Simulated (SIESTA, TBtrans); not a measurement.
# Green-function transport: 13 atomic layers of AlP(001), P-terminated, between Fe(100) leads (partly relaxed at zero bias, lead layers held), part 3 of 3

Aim: how much does the transmission of 13 atomic layers of AlP(001), P-terminated, between Fe(100) leads (partly relaxed at zero bias, lead layers held) hang on the level of theory, and what does each level cost? The current runs along the third cell vector; the first and last atoms are layers of the leads.

SIESTA 5.4.2 and TBtrans 5.4.2; PBE, numerical atomic orbitals (DZP), PseudoDojo norm-conserving files converted to PSML; other levels are named step by step (the session's first sound run).

So far, conductance (G₀): step 5 (transmission at zero bias, case PBE, DZP, periodic) 9.3e-4.

**6. Self-consistent junction, 0 V, case basis SZP (continued)**

Mulliken moment by element, in μB:

```
element  atoms   mean  spread (r.m.s.)  least  largest
     Fe     34   2.13             0.21   1.27     2.39
      P      7  -0.04             0.05  -0.12     0.00
     Al      6  -0.02             0.02  -0.05     0.00
```

The atoms farthest from the mean of their element:

```
atom        x, y, z (Å)  Mulliken moment (μB)
Fe31  0.00, 2.00, 29.54                  1.27
Fe15  2.00, 0.00, 10.69                  1.48
Fe13   0.00, 0.00, 9.23                  2.39
Fe32  0.00, 0.00, 31.00                  2.39
Fe34  2.00, 0.00, 32.42                  2.31
Fe35  0.00, 2.00, 32.43                  2.29
Fe12   0.00, 2.00, 7.78                  2.26
Fe14   2.00, 2.00, 9.24                  2.26
```

The largest force on an atom between the electrode layers is 0.74 eV/Å.

**7. Transmission at zero bias, case basis SZP**

This step: PBE, numerical atomic orbitals (SZP), PseudoDojo norm-conserving files converted to PSML; Hamiltonian of the periodic cell between leads' self-energies (TBtrans 5.4.2).

Contents of TBT.fdf:

```
TS.Voltage 0 eV
TBT.HS DEV.TSHS
%block TBT.k
  8 0 0 0.0
  0 8 0 0.0
  0 0 1 0.0
%endblock TBT.k
%block TBT.Contour.line
  from -1.02 eV to 1.02 eV
  delta 0.04 eV
  method mid-rule
%endblock TBT.Contour.line
TBT.T.Bulk true
TBT.DOS.Gf true
TBT.T.Eig 3
TBT.Elecs.Eta 0.0001 eV
%include DEV.fdf
```

Launch:

```bash
OMP_NUM_THREADS=1 mpirun -n 4 tbtrans TBT.fdf > szp.tbt0.out
```

Run time: 4.6 min. Hardware: 4 MPI ranks of Arm Neoverse V2, shared host; peak memory 0.28 GiB.

Numbers from this step:

```yaml
transmission_of_spin_up: 5.86e-4
transmission_of_spin_down: 0.002752
open_channels_spin_up: 4.306
open_channels_spin_down: 1.467
conductance: 0.001453 G₀
conductance_per_area: 7.03e11 S/m²
```

Each spin. The transmission by energy, zero at the Fermi level:

```
energy (eV)       up     down
     -1.000  0.00135  0.00121
     -0.960  0.00109   6.7e-4
     -0.880  0.00286   5.2e-4
     -0.840  0.00376   5.3e-4
     -0.800  0.00252   4.4e-4
     -0.720  0.00106   5.0e-4
     -0.680   8.4e-4   5.1e-4
     -0.640   6.8e-4   5.8e-4
     -0.560   6.2e-4   5.7e-4
     -0.520   4.9e-4   6.0e-4
     -0.440   4.5e-4   4.7e-4
     -0.400   4.5e-4   3.6e-4
     -0.360   4.5e-4   2.4e-4
     -0.280   4.6e-4   3.3e-4
     -0.240   5.0e-4  0.00291
     -0.200   7.1e-4  0.00409
     -0.120   7.3e-4   2.0e-4
     -0.080  0.00167   1.3e-4
     -0.040   6.1e-4   2.5e-4
      0.000   5.9e-4  0.00275
      0.040   6.2e-4  0.00295
      0.080   7.1e-4  0.00949
      0.120  0.00115   2.4e-4
      0.200   5.9e-4   1.1e-4
      0.240   5.3e-4   1.6e-4
      0.280   5.3e-4   3.3e-4
      0.360   6.6e-4   7.1e-4
      0.400   7.9e-4   5.7e-4
      0.440  0.00101   8.9e-4
      0.520  0.00289   0.0104
      0.560   0.0102  0.00623
      0.640  0.00279  0.00465
      0.680  0.00198  0.00653
      0.720  0.00218  0.00832
      0.800  0.00655   0.0206
      0.840   0.0307   0.0293
      0.880   0.0394   0.0375
      0.960   0.0272   0.0733
      1.000   0.0275   0.0278
```

The conductance is 0.00145 G0, 1.6 times that of the case PBE, DZP, periodic. That is a thermal mean; T at the Fermi level itself gives 0.00167 G0, and T(E) is not smooth near it. A single transverse k-point gives 78 % of T at the Fermi level, so the value hangs on the mesh. Per area that is a resistance of 1.42 Ω µm².

**8. Levels compared**

This step: transmission of one junction over levels of basis, functional and code, with cost (SIESTA post-processed).

The levels are set side by side. They share one geometry, unless a row names other leads, so they differ by the settings that each row names.

Times from shared hosts. Ladder, by row:

```
             level  program  T at E_F, sum over listed spins  conductance (G0)  r.m.s. of T(E) from the first row  core-minutes, all zero-bias steps
PBE, DZP, periodic  TBtrans                         0.001014           9.32e-4                                  0                                321
         basis SZP  TBtrans                         0.003338          0.001453                           0.005592                              146.5
```

1e-10 stands for smaller values and for energies where a level's lead has no channel. The transmission by energy, zero at the Fermi level:

```
energy (eV)  PBE, DZP, periodic  basis SZP
     -1.000             0.00393    0.00256
     -0.920             0.00643    0.00183
     -0.800             0.00225    0.00295
     -0.720             0.00178    0.00156
     -0.600             0.00152    0.00129
     -0.520             0.00129    0.00109
     -0.440             0.00117     9.2e-4
     -0.320             0.00116     6.4e-4
     -0.240             0.00216    0.00341
     -0.160             0.00173    0.00153
     -0.040             0.00187     8.6e-4
      0.000             0.00101    0.00334
      0.040             0.00110    0.00357
      0.120              0.0225    0.00139
      0.160             0.00207     9.3e-4
      0.240              7.6e-4     6.9e-4
      0.320             0.00192    0.00132
      0.440             0.00195    0.00190
      0.520              0.0212     0.0133
      0.600              0.0165     0.0259
      0.720             0.00743     0.0105
      0.800              0.0293     0.0271
      0.920              0.0794     0.0702
      0.960               0.104      0.100
      1.000              0.0777     0.0553
```

**9. What came out**

| Property | Result |
| --- | --- |
| conductance, PBE, DZP, periodic | 9.3e-4 G₀ |
| conductance, basis SZP | 0.00145 G₀ |
| largest force component left on a free atom in the relaxation shown, at its settings | 0.108 eV/Å |

The conductance is 9.3e-4 G0 by PBE, DZP, periodic and spans 9.3e-4 (PBE, DZP, periodic) to 0.00145 G0 (basis SZP) over the 2 levels of the ladder counted here; side tests aren't counted. So the choice matters moderately. In the case PBE, DZP, periodic the junction passes 0.031 % of what the lead's channels allow, which is tunnelling. A band edge or a sharp feature lies within a few thermal energies of the Fermi level, so the conductance differs from T(E_F), and it and the thermopower move with small shifts of the levels. Its spin polarisation (up − down)/(up + down) at the Fermi level is 26 %, and it runs from -59 to 50 % within 0.08 eV. Among rungs that give a conductance the cost spans 147 to 321 core-minutes on shared hosts, where costs within about 30 % count as alike and the number of cycles enters too; no other level comes within 10 % of the conductance by PBE, DZP, periodic. The relaxation did not reach its force limit, so the geometry of all these runs is only partly relaxed. In the case basis SZP T(E), summed over spins, doesn't run one way near the Fermi level; it lies from 8.6e-4 to 0.010 within 0.08 eV. The transverse mesh and the energy step were not refined, so the conductance is not shown to be converged. The join to the bulk electrodes is poor in 1 of the transmission runs shown, as the density of states beside them shows, so differences of a few per cent between cases aren't significant. The barrier is strained to the lead's lattice, with one termination and registry; semilocal functionals give it too small a gap. Of the session's 8 records, 1 is not shown: repeated electrode runs and relaxations, cycles of the same form as earlier ones, some side tests of settings, or summaries that rest on unsound runs.

[Logs are printed without paths, hosts, clocks, repeated set-up lines and the standing remarks that a program may print on its own settings, such as how far it seeks lower states.]

[Hosts, paths, dates, database ids (printed as entryN), source tags and the programs' standing remarks are cut or masked in the printed files.]
